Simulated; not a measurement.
The compound is TaO2 (1T sheet).

The cell holds 3 atoms: 1 Ta and 2 O. Cell: a = 3.040 Å, b = 3.040 Å, c = 28.793 Å, α = 90.0°, β = 90.0°, γ = 120.0°. Vacuum lies along c.

```
Ta O
1.0
     2.14946   -2.14946    0.00000
    -2.14946    0.00000   -2.14946
    16.62358   16.62358  -16.62358
Ta O
1 2
Cartesian
  5.3395 5.3395 -5.3395
  5.2717 5.2717 -7.4212
  5.4072 3.2577 -5.4072
```

The structure was relaxed with PBE. The structure was generated from a model, not taken from a measurement. The runs that relaxed it are not among those shown. The program's search for lower electronic states was switched off, so nothing shows that the state found is the lowest. Spin-orbit coupling is left out unless a run names it. PAW set soft_2, made with PBE.

A constrained-RPA run (non-magnetic PBE; Ta t2g, bands v1 to c2, 6×6×1 mesh, medium accuracy) builds 3 functions on bands 3.4 eV wide, with 1.0 electrons in the window. The bare on-site interaction is 11.1 eV and the bare J 0.42 eV.

Q: Estimate U, U′ and J.

On the Ta t2g shell, U = 4.34 eV (39 % of the bare value), U′ = 3.71 eV, J = 0.30 eV.

The parent state is non-magnetic and the interaction static (zero frequency); U depends on the window and the orbitals, so it belongs to this model alone. Spin-orbit coupling, which is strong for atoms this heavy, is left out.

Run time: 23 s on 8 threads of Arm Neoverse V2, shared host (SCF and constrained RPA, PBE, TaO2, 3 atoms, k-mesh 9×9×1, cutoff 420 eV, screening k-mesh 6×6×1).

[Paths, hosts, dates, memory and timing lines, banners, echoed tables and standing remarks are left out of the program output.]

[Logs are printed without paths, hosts, clocks, repeated set-up lines and the standing remarks that a program may print on its own settings, such as how far it seeks lower states.]

[Runs of the session that timed out or met a known fault of the program may be left out.]

[Hosts, paths, dates, database ids (printed as entryN), source tags and the programs' standing remarks are cut or masked in the printed files.]
